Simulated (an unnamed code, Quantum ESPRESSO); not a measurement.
# 2H-TaS2, 1 layer in an electric field, part 3 of 6

How does 2H-TaS2, 1 layer respond to a gate-like field without added charge?

Quantum ESPRESSO 7.5; plane-wave DFT, PBE, GBRV ultrasoft pseudopotentials; geometry and cross-check by the unnamed code with PAW datasets.

So far. Step 3 (SCF with pw.x: no field): The run needed 12 iterations to bring the estimated error under 1e-09 Ry. Step 4 (Electrostatic potential): The vacuum is flat to 0.1 meV/Å, so its level is well defined. Inside the slab the curve depends on the local part of the pseudopotentials; only the vacuum level has a meaning of its own.

## (5) Band structure: no field

The density is frozen and the levels are solved along a path.

f0.bands.in

```
&control
  prefix = 'f0.bands'
  outdir = './out'
  pseudo_dir = './pseudo'
  calculation = 'bands'
  tefield = .true.
  dipfield = .true.
/
&system
  ibrav = 0
  nat = 3
  ntyp = 2
  ecutwfc = 40
  ecutrho = 200
  occupations = 'smearing'
  smearing = 'fd'
  degauss = 0.004
  edir = 3
  emaxpos = 0.97
  eopreg = 0.04
  eamp = 0.0
  nbnd = 18
/
&electrons
  conv_thr = 1e-07
  mixing_beta = 0.4
  electron_maxstep = 120
  mixing_mode = 'local-TF'
/
ATOMIC_SPECIES
  S   32.0600  s_pbe_v1.4.uspp.F.UPF
  Ta  180.9479  ta_pbe_v1.uspp.F.UPF
CELL_PARAMETERS angstrom
  3.34080975271850 0.00000000000000 -0.00000000000000
  -1.67040487635925 2.89322611506503 0.00000000000000
  -0.00000000000000 0.00000000000000 20.48796024440000
ATOMIC_POSITIONS crystal
  S   0.333333333333 0.666666666667 0.423702288410
  Ta  -0.000000000000 -0.000000000000 0.499999997640
  S   0.333333333333 0.666666666667 0.576297713949
K_POINTS crystal_b
4
  0.0000000000 0.0000000000 0.0000000000 14
  0.5000000000 0.0000000000 0.0000000000 14
  0.3333333333 0.3333333333 0.0000000000 14
  0.0000000000 0.0000000000 0.0000000000 1
```

On the command line:

```bash
cp -r out/f0.save out/f0.bands.save
cp out/f0.xml out/f0.bands.xml
OMP_NUM_THREADS=1 mpirun -n 4 pw.x -nk 4 -in f0.bands.in > f0.bands.out
```

The log of the run:

```text
[banner, memory and clock lines left out]
Program PWSCF v.7.5 starts

          URL

     Presently no symmetry can be used with electric field

     Atomic positions and unit cell read from directory:
     ./out/f0.bands.save/

     G-vector sticks info

     bravais-lattice index     =            0
     lattice parameter (alat)  =       6.3132  a.u.
     unit-cell volume          =    1336.3784 (a.u.)^3
     number of atoms/cell      =            3
     number of atomic types    =            2
     number of electrons       =        25.00
     number of Kohn-Sham states=           18
     kinetic-energy cutoff     =      40.0000  Ry
     charge density cutoff     =     200.0000  Ry
     Exchange-correlation= SLA  PW   PBE  PBE
                           (   1   4   3   4   0   0   0)

     celldm(1)=   6.313215  celldm(2)=   0.000000  celldm(3)=   0.000000
     celldm(4)=   0.000000  celldm(5)=   0.000000  celldm(6)=   0.000000

     crystal axes: (cart. coord. in units of alat)
               a(1) = (   1.000000   0.000000  -0.000000 )
               a(2) = (  -0.500000   0.866025   0.000000 )
               a(3) = (  -0.000000   0.000000   6.132633 )

     reciprocal axes: (cart. coord. in units 2 pi/alat)
               b(1) = (  1.000000  0.577350  0.000000 )
               b(2) = ( -0.000000  1.154701 -0.000000 )
               b(3) = (  0.000000  0.000000  0.163062 )

     PseudoPot. # 1 for S  read from file:
     ./pseudo/s_pbe_v1.4.uspp.F.UPF
     Pseudo is Ultrasoft + core correction, Zval =  6.0
     Generated by new atomic code, or converted to UPF format
     Using radial grid of  907 points,  6 beta functions with:
                l(1) =   0
                l(2) =   0
                l(3) =   1
                l(4) =   1
                l(5) =   2
                l(6) =   2
     Q(r) pseudized with  8 coefficients,  rinner =    1.300   1.300   1.300
                                                       1.300   1.300

     PseudoPot. # 2 for Ta read from file:
     ./pseudo/ta_pbe_v1.uspp.F.UPF
     Pseudo is Ultrasoft + core correction, Zval = 13.0
     Generated by new atomic code, or converted to UPF format
     Using radial grid of  921 points,  7 beta functions with:
                l(1) =   0
                l(2) =   0
                l(3) =   1
                l(4) =   1
                l(5) =   2
                l(6) =   2
                l(7) =   3
     Q(r) pseudized with  6 coefficients,  rinner =    1.300   1.300   1.300
                                                       1.300   1.300   1.300
                                                       1.300

     atomic species   valence    mass     pseudopotential
     S                 6.00    32.06000     S ( 1.00)
     Ta               13.00   180.94790     Ta( 1.00)

     No symmetry found

   Cartesian axes

     site n.     atom                  positions (alat units)
         1        S      tau(   1) = (  -0.0000000   0.5773503   2.5984106  )
         2        Ta     tau(   2) = (   0.0000000   0.0000000   3.0663165  )
         3        S      tau(   3) = (  -0.0000000   0.5773503   3.5342224  )

     number of k points=    43  Fermi-Dirac smearing, width (Ry)=  0.0040
                       cart. coord. in units 2pi/alat
        k(    1) = (   0.0000000   0.0000000   0.0000000), wk =   0.0465116
        k(    2) = (   0.0357143   0.0206197   0.0000000), wk =   0.0465116
        k(    3) = (   0.0714286   0.0412393   0.0000000), wk =   0.0465116
        k(    4) = (   0.1071429   0.0618590   0.0000000), wk =   0.0465116
        k(    5) = (   0.1428571   0.0824786   0.0000000), wk =   0.0465116
        k(    6) = (   0.1785714   0.1030983   0.0000000), wk =   0.0465116
        k(    7) = (   0.2142857   0.1237179   0.0000000), wk =   0.0465116
        k(    8) = (   0.2500000   0.1443376   0.0000000), wk =   0.0465116
        k(    9) = (   0.2857143   0.1649572   0.0000000), wk =   0.0465116
        k(   10) = (   0.3214286   0.1855769   0.0000000), wk =   0.0465116
        k(   11) = (   0.3571429   0.2061965   0.0000000), wk =   0.0465116
        k(   12) = (   0.3928571   0.2268162   0.0000000), wk =   0.0465116
        k(   13) = (   0.4285714   0.2474358   0.0000000), wk =   0.0465116
        k(   14) = (   0.4642857   0.2680555   0.0000000), wk =   0.0465116
        k(   15) = (   0.5000000   0.2886751   0.0000000), wk =   0.0465116
        k(   16) = (   0.4880952   0.3092948   0.0000000), wk =   0.0465116
        k(   17) = (   0.4761905   0.3299144   0.0000000), wk =   0.0465116
        k(   18) = (   0.4642857   0.3505341   0.0000000), wk =   0.0465116
        k(   19) = (   0.4523810   0.3711537   0.0000000), wk =   0.0465116
        k(   20) = (   0.4404762   0.3917734   0.0000000), wk =   0.0465116
        k(   21) = (   0.4285714   0.4123930   0.0000000), wk =   0.0465116
        k(   22) = (   0.4166667   0.4330127   0.0000000), wk =   0.0465116
        k(   23) = (   0.4047619   0.4536324   0.0000000), wk =   0.0465116
        k(   24) = (   0.3928571   0.4742520   0.0000000), wk =   0.0465116
        k(   25) = (   0.3809524   0.4948717   0.0000000), wk =   0.0465116
        k(   26) = (   0.3690476   0.5154913   0.0000000), wk =   0.0465116
        k(   27) = (   0.3571429   0.5361110   0.0000000), wk =   0.0465116
        k(   28) = (   0.3452381   0.5567306   0.0000000), wk =   0.0465116
        k(   29) = (   0.3333333   0.5773503   0.0000000), wk =   0.0465116
        k(   30) = (   0.3095238   0.5361110   0.0000000), wk =   0.0465116
        k(   31) = (   0.2857143   0.4948717   0.0000000), wk =   0.0465116
        k(   32) = (   0.2619048   0.4536324   0.0000000), wk =   0.0465116
        k(   33) = (   0.2380952   0.4123930   0.0000000), wk =   0.0465116
        k(   34) = (   0.2142857   0.3711537   0.0000000), wk =   0.0465116
        k(   35) = (   0.1904762   0.3299144   0.0000000), wk =   0.0465116
        k(   36) = (   0.1666667   0.2886751   0.0000000), wk =   0.0465116
        k(   37) = (   0.1428571   0.2474358   0.0000000), wk =   0.0465116
        k(   38) = (   0.1190476   0.2061965   0.0000000), wk =   0.0465116
        k(   39) = (   0.0952381   0.1649572   0.0000000), wk =   0.0465116
        k(   40) = (   0.0714286   0.1237179   0.0000000), wk =   0.0465116
        k(   41) = (   0.0476190   0.0824786   0.0000000), wk =   0.0465116
        k(   42) = (   0.0238095   0.0412393   0.0000000), wk =   0.0465116
        k(   43) = (   0.0000000   0.0000000   0.0000000), wk =   0.0465116

     Dense  grid:    63949 G-vectors     FFT dimensions: (  30,  30, 180)

     Smooth grid:    45617 G-vectors     FFT dimensions: (  25,  25, 160)

[...]
3.3146   5.1604

          k = 0.3214 0.1856 0.0000 (  5713 PWs)   bands (ev):

   -69.4434 -36.0231 -35.8861 -35.8631 -14.2252 -13.4765  -6.3755  -5.4016
    -5.0721  -3.9194  -2.9236  -2.7545  -1.6757   1.8252   1.9668   2.6179
     3.4866   5.2818

          k = 0.3571 0.2062 0.0000 (  5707 PWs)   bands (ev):

   -69.4421 -36.0500 -35.8808 -35.8696 -14.0493 -13.4260  -6.5944  -5.2969
    -5.2897  -4.0406  -2.8229  -2.8105  -1.7445   1.9156   2.1109   2.7793
     3.6249   5.1081

          k = 0.3929 0.2268 0.0000 (  5715 PWs)   bands (ev):

   -69.4411 -36.0726 -35.8763 -35.8749 -13.8957 -13.3824  -6.7898  -5.4694
    -5.2185  -4.1373  -2.8525  -2.7436  -1.7439   2.0198   2.2604   2.9037
     3.7292   4.7495

          k = 0.4286 0.2474 0.0000 (  5711 PWs)   bands (ev):

   -69.4403 -36.0893 -35.8790 -35.8730 -13.7754 -13.3488  -6.9413  -5.6034
    -5.1734  -4.2077  -2.8811  -2.6872  -1.6989   2.1187   2.4062   2.9872
     3.8013   4.3759

          k = 0.4643 0.2681 0.0000 (  5711 PWs)   bands (ev):

   -69.4399 -36.0997 -35.8815 -35.8709 -13.6985 -13.3276  -7.0370  -5.6863
    -5.1531  -4.2504  -2.8976  -2.6538  -1.6479   2.1904   2.5273   3.0333
     3.8434   4.0876

          k = 0.5000 0.2887 0.0000 (  5718 PWs)   bands (ev):

   -69.4397 -36.1033 -35.8823 -35.8703 -13.6720 -13.3203  -7.0697  -5.7143
    -5.1478  -4.2647  -2.9030  -2.6427  -1.6261   2.2166   2.5788   3.0477
     3.8572   3.9752

          k = 0.4881 0.3093 0.0000 (  5708 PWs)   bands (ev):

   -69.4397 -36.1028 -35.8832 -35.8702 -13.6694 -13.3191  -7.0617  -5.7209
    -5.1459  -4.2653  -2.9025  -2.6830  -1.6064   2.2096   2.5823   3.0635
     3.8349   3.9927

          k = 0.4762 0.3299 0.0000 (  5700 PWs)   bands (ev):

   -69.4396 -36.1012 -35.8863 -35.8699 -13.6618 -13.3156  -7.0377  -5.7406
    -5.1403  -4.2667  -2.9016  -2.7946  -1.5554   2.1864   2.5947   3.1105
     3.7722   4.0441

          k = 0.4643 0.3505 0.0000 (  5704 PWs)   bands (ev):

   -69.4395 -36.0988 -35.8913 -35.8695 -13.6495 -13.3099  -6.9981  -5.7727
    -5.1313  -4.2674  -2.9581  -2.9015  -1.4877   2.1434   2.6193   3.1858
     3.6808   4.1256

          k = 0.4524 0.3712 0.0000 (  5684 PWs)   bands (ev):

   -69.4394 -36.0953 -35.8979 -35.8690 -13.6329 -13.3022  -6.9433  -5.8158
    -5.1193  -4.2655  -3.1566  -2.9039  -1.4137   2.0777   2.6586   3.2830
     3.5765   4.2323

          k = 0.4405 0.3918 0.0000 (  5684 PWs)   bands (ev):

   -69.4393 -36.0910 -35.9062 -35.8684 -13.6125 -13.2929  -6.8742  -5.8683
    -5.1053  -4.2594  -3.3774  -2.9107  -1.3379   1.9894   2.7126   3.3650
     3.5032   4.3583

          k = 0.4286 0.4124 0.0000 (  5684 PWs)   bands (ev):

   -69.4391 -36.0858 -35.9161 -35.8678 -13.5893 -13.2823  -6.7915  -5.9274
    -5.0901  -4.2479  -3.6113  -2.9231  -1.2608   1.8806   2.7793   3.3073
     3.5887   4.4979

          k = 0.4167 0.4330 0.0000 (  5672 PWs)   bands (ev):

   -69.4389 -36.0796 -35.9270 -35.8670 -13.5640 -13.2709  -6.6968  -5.9904
    -5.0750  -4.2306  -3.8503  -2.9418  -1.1815   1.7549   2.8562   3.2088
     3.7337   4.6466

          k = 0.4048 0.4536 0.0000 (  5672 PWs)   bands (ev):

   -69.4388 -36.0729 -35.9389 -35.8662 -13.5377 -13.2592  -6.5915  -6.0540
    -5.0619  -4.2081  -4.0870  -2.9668  -1.0988   1.6167   2.9402   3.1173
     3.8869   4.8005

          k = 0.3929 0.4743 0.0000 (  5678 PWs)   bands (ev):

   -69.4386 -36.0656 -35.9512 -35.8655 -13.5117 -13.2478  -6.4782  -6.1151
    -5.0539  -4.3131  -4.1814  -2.9969  -1.0125   1.4718   3.0279   3.0395
     4.0355   4.9568

          k = 0.3810 0.4949 0.0000 (  5660 PWs)   bands (ev):

   -69.4384 -36.0576 -35.9635 -35.8648 -13.4873 -13.2372  -6.3602  -6.1704
    -5.0568  -4.5167  -4.1527  -3.0299  -0.9241   1.3270   2.9778   3.1155
     4.1698   5.1131

          k = 0.3690 0.5155 0.0000 (  5654 PWs)   bands (ev):

   -69.4383 -36.0496 -35.9755 -35.8642 -13.4658 -13.2281  -6.2431  -6.2172
    -5.0826  -4.6789  -4.1246  -3.0629  -0.8377   1.1916   2.9325   3.1975
     4.2811   5.2676

          k = 0.3571 0.5361 0.0000 (  5660 PWs)   bands (ev):

   -69.4382 -36.0417 -35.9865 -35.8638 -13.4486 -13.2210  -6.2530  -6.1363
    -5.1420  -4.7779  -4.1003  -3.0917  -0.7613   1.0773   2.9026   3.2673
     4.3628   5.4177

          k = 0.3452 0.5567 0.0000 (  5660 PWs)   bands (ev):

   -69.4381 -36.0353 -35.9949 -35.8636 -13.4373 -13.2164  -6.2757  -6.0569
    -5.2118  -4.8190  -4.0836  -3.1120  -0.7064   0.9986   2.8867   3.3166
     4.4113   5.5577

          k = 0.3333 0.5774 0.0000 (  5640 PWs)   bands (ev):

   -69.4381 -36.0324 -35.9981 -35.8635 -13.4332 -13.2148  -6.2836  -6.0269
    -5.2427  -4.8285  -4.0775  -3.1196  -0.6858   0.9700   2.8822   3.3353
     4.4269   5.6422

          k = 0.3095 0.5361 0.0000 (  5662 PWs)   bands (ev):

   -69.4382 -36.0402 -35.9876 -35.8639 -13.4520 -13.2218  -6.2500  -6.1187
    -5.1411  -4.7965  -4.1023  -3.0870  -0.7681   1.0828   2.8924   3.2482
     4.3764   5.5235

          k = 0.2857 0.4949 0.0000 (  5678 PWs)   bands (ev):

   -69.4386 -36.0494 -35.9681 -35.8655 -13.5130 -13.2437  -6.2624  -6.1460
    -5.0283  -4.6443  -4.1645  -2.9967  -0.9614   1.3508   2.8966   3.0022
     4.2652   5.5259

          k = 0.2619 0.4536 0.0000 (  5692 PWs)   bands (ev):

   -69.4392 -36.0521 -35.9471 -35.8684 -13.6198 -13.2801  -6.3498  -5.9710
    -5.0380  -4.3611  -4.2349  -2.8721  -1.1736   1.6274   2.6902   2.8535
     4.1495   5.6269

          k = 0.2381 0.4124 0.0000 (  5696 PWs)   bands (ev):

   -69.4402 -36.0466 -35.9261 -35.8726 -13.7703 -13.3293  -6.3522  -5.7296
    -5.1233  -4.2865  -4.0464  -2.7369  -1.3471   1.7520   2.4468   2.7403
     4.0510   5.7718

          k = 0.2143 0.3712 0.0000 (  5704 PWs)   bands (ev):

   -69.4415 -36.0327 -35.9061 -35.8780 -13.9567 -13.3883  -6.2684  -5.4311
    -5.2636  -4.2997  -3.7517  -2.6085  -1.4540   1.6559   2.3373   2.5701
     3.9438   5.9053

          k = 0.1905 0.3299 0.0000 (  5694 PWs)   bands (ev):

   -69.4429 -36.0111 -35.8874 -35.8842 -14.1676 -13.4535  -6.1151  -5.4386
    -5.0903  -4.2600  -3.5152  -2.4988  -1.4791   1.5043   2.2405   2.3752
     3.7869   5.7007

          k = 0.1667 0.2887 0.0000 (  5719 PWs)   bands (ev):

   -69.4446 -35.9835 -35.8912 -35.8706 -14.3901 -13.5214  -5.9689  -5.5674
    -4.7311  -4.1526  -3.3746  -2.4150  -1.4090   1.4180   2.1057   2.1839
     3.5602   5.3269

          k = 0.1429 0.2474 0.0000 (  5735 PWs)   bands (ev):

   -69.4463 -35.9515 -35.8985 -35.8559 -14.6111 -13.5883  -6.0524  -5.4225
    -4.3918  -3.9567  -3.3459  -2.3604  -1.2437   1.4174   1.9645   2.0171
     3.2719   4.9657

          k = 0.1190 0.2062 0.0000 (  5733 PWs)   bands (ev):

   -69.4480 -35.9180 -35.9057 -35.8432 -14.8188 -13.6509  -6.2603  -5.1077
    -4.1013  -3.6693  -3.4058  -2.3358  -1.0149   1.4812   1.8578   1.8894
     2.9471   4.6372

          k = 0.0952 0.1650 0.0000 (  5737 PWs)   bands (ev):

   -69.4495 -35.9123 -35.8854 -35.8328 -15.0031 -13.7063  -6.4700  -4.7509
    -3.8352  -3.5110  -3.3492  -2.3415  -0.7747   1.5756   1.8111   1.8169
     2.6174   4.3325

          k = 0.0714 0.1237 0.0000 (  5741 PWs)   bands (ev):

   -69.4509 -35.9180 -35.8566 -35.8248 -15.1554 -13.7521  -6.6510  -4.3981
    -3.6235  -3.5670  -3.0632  -2.3798  -0.5711   1.6818   1.7867   1.8440
     2.3162   3.9999

          k = 0.0476 0.0825 0.0000 (  5729 PWs)   bands (ev):

   -69.4519 -35.9224 -35.8338 -35.8189 -15.2691 -13.7863  -6.7890  -4.0913
    -3.7180  -3.2971  -2.8499  -2.4568  -0.4307   1.8022   1.8076   1.9003
     2.0750   3.6122

          k = 0.0238 0.0412 0.0000 (  5731 PWs)   bands (ev):

   -69.4525 -35.9252 -35.8193 -35.8155 -15.3393 -13.8074  -6.8751  -3.8781
    -3.7797  -3.0451  -2.7235  -2.5765  -0.3546   1.8466   1.9141   1.9196
     1.9459   3.3011

          k = 0.0000 0.0000 0.0000 (  5705 PWs)   bands (ev):

   -69.4527 -35.9259 -35.8142 -35.8142 -15.3631 -13.8145  -6.9043  -3.8010
    -3.8010  -2.8917  -2.6824  -2.6824  -0.3312   1.8660   1.8660   1.9626
     1.9626   3.1832

     XML data file, pseudopotentials, collected wavefunctions

[key lines of the parts left out:]
Dipole field         -0.0000 Ry au,
```

Band numbers count within the set of bands kept for display. The electronic bands at the labelled points (eV, zero at the Fermi level; # counts the bands kept):

```tsv
point	#3	#4	#5	#6	#7	#8	#9	#10
Γ	-2.44	-1.53	-1.32	-1.32	1.03	3.23	3.23	3.32
halfway	-3.20	-2.26	-1.81	-1.25	0.03	3.09	3.09	3.60
M	-3.79	-2.90	-1.54	-1.28	-0.27	3.58	3.94	4.41
halfway	-3.72	-2.87	-2.49	-1.58	0.18	3.11	4.22	4.57
K	-3.88	-3.47	-2.72	-1.76	0.67	2.33	4.24	4.70
halfway	-3.37	-2.79	-2.01	-1.06	-0.05	2.78	3.47	3.54
Γ	-2.44	-1.53	-1.32	-1.32	1.03	3.23	3.23	3.32
```

## (6) Ground state: field 0.1 V/Å

eamp is the field in Hartree atomic units (1 a.u. = 51.42 V/Å). With dipfield on, it is the field in the vacuum beside an isolated sheet. The run starts from the density of the one before.

f1.in

```
&control
  prefix = 'f1'
  outdir = './out'
  pseudo_dir = './pseudo'
  calculation = 'scf'
  tprnfor = .true.
  tefield = .true.
  dipfield = .true.
/
&system
  ibrav = 0
  nat = 3
  ntyp = 2
  ecutwfc = 40
  ecutrho = 200
  occupations = 'smearing'
  smearing = 'fd'
  degauss = 0.004
  edir = 3
  emaxpos = 0.97
  eopreg = 0.04
  eamp = 0.00194469
/
&electrons
  conv_thr = 1e-09
  mixing_beta = 0.4
  electron_maxstep = 120
  mixing_mode = 'plain'
  startingpot = 'file'
/
ATOMIC_SPECIES
  S   32.0600  s_pbe_v1.4.uspp.F.UPF
  Ta  180.9479  ta_pbe_v1.uspp.F.UPF
CELL_PARAMETERS angstrom
  3.34080975271850 0.00000000000000 -0.00000000000000
  -1.67040487635925 2.89322611506503 0.00000000000000
  -0.00000000000000 0.00000000000000 20.48796024440000
ATOMIC_POSITIONS crystal
  S   0.333333333333 0.666666666667 0.423702288410
  Ta  -0.000000000000 -0.000000000000 0.499999997640
  S   0.333333333333 0.666666666667 0.576297713949
K_POINTS automatic
  12 12 1 0 0 0
```

On the command line:

```bash
cp -r out/f0.save out/f1.save
OMP_NUM_THREADS=1 mpirun -n 4 pw.x -nk 4 -in f1.in > f1.out
```

The log of the run:

```text
[banner, memory and clock lines left out]
Program PWSCF v.7.5 starts
[...]
number of electrons       =        25.00
     number of Kohn-Sham states=           17
     kinetic-energy cutoff     =      40.0000  Ry
     charge density cutoff     =     200.0000  Ry
[...]
number of k points=    74  Fermi-Dirac smearing, width (Ry)=  0.0040
[...]
Dense  grid:    63949 G-vectors     FFT dimensions: (  30,  30, 180)
[...]
The initial density is read from file :
[...]
negative rho (up, down):  9.548E-02 0.000E+00
[...]
Starting wfcs are   21 randomized atomic wfcs
[...]
negative rho (up, down):  9.548E-02 0.000E+00
[...]
estimated scf accuracy    <       0.00920174 Ry
[...]
negative rho (up, down):  9.548E-02 0.000E+00
[...]
estimated scf accuracy    <       0.10403488 Ry
[...]
negative rho (up, down):  9.548E-02 0.000E+00
[...]
estimated scf accuracy    <       0.00009666 Ry
[...]
negative rho (up, down):  9.548E-02 0.000E+00
[...]
estimated scf accuracy    <       0.00000697 Ry
[...]
negative rho (up, down):  9.548E-02 0.000E+00
[...]
estimated scf accuracy    <       0.00000037 Ry
[...]
negative rho (up, down):  9.548E-02 0.000E+00
[...]
estimated scf accuracy    <       0.00000016 Ry
[...]
negative rho (up, down):  9.548E-02 0.000E+00
[...]
estimated scf accuracy    <       0.00000001 Ry
[...]
negative rho (up, down):  9.548E-02 0.000E+00
[...]
Computed dipole along edir(3) :
        Dipole                0.0515 Ry au,          0.1309 Debye
        Dipole field          0.0005 Ry au,
        E field amplitude [Ha a.u.]:  1.9447E-03
        Potential amp.        0.1086 Ry
        Total length         37.1680 bohr
[...]
the Fermi energy is    -1.3447 ev
!    total energy              =    -190.30967272 Ry
     estimated scf accuracy    <          7.6E-10 Ry
     smearing contrib. (-TS)   =      -0.00168206 Ry
     internal energy E=F+TS    =    -190.30799066 Ry
[...]
one-electron contribution =    -957.54257059 Ry
     hartree contribution      =     478.18362009 Ry
     xc contribution           =     -59.14211420 Ry
     ewald contribution        =     348.19324935 Ry
     electric field correction =      -0.00017531 Ry
     convergence has been achieved in   8 iterations
     negative rho (up, down):  9.548E-02 0.000E+00
[...]
Total force =     0.001200     Total SCF correction =     0.000127
[...]
```

Numbers from this step:

```
free energy             : -2589.2950 eV
energy at zero smearing : -2589.2836 eV
Fermi energy            : -1.345 eV
dipole along the normal : 0.02725 e·Å
```

The dipole goes from -0.0000 to 0.0273 e Å, 0.2727 e Å per V/Å.

## (7) Potential by pp.x

f1.pot.in

```
&inputpp
  prefix = 'f1'
  outdir = './out'
  filplot = 'f1.pot.dat'
  plot_num = 11
/
```

On the command line:

```bash
OMP_NUM_THREADS=1 mpirun -n 4 pp.x -in f1.pot.in > f1.pot.out
```

This step gave:

```
slope of the potential above                                          : 0.1000 eV/Å
upper vacuum line continued to the top atoms, over the Fermi level    : 5.825 eV
slope of the potential below                                          : 0.09998 eV/Å
lower vacuum line continued to the bottom atoms, over the Fermi level : 6.022 eV
```

The slope in the vacuum is 0.100 eV/Å for an applied 0.10 V/Å, as it should be.

(Continued in part 4 of 6.)

[Logs are printed without paths, hosts, clocks, repeated set-up lines and the standing remarks that a program may print on its own settings, such as how far it seeks lower states.]

[Hosts, paths, dates, database ids (printed as entryN), source tags and the programs' standing remarks are cut or masked in the printed files.]

[Maps of the electrostatic potential energy from the unnamed code leave out the sawtooth potential of an applied field or a dipole correction, so their vacuum need not be flat; planar profiles and work functions include it.]
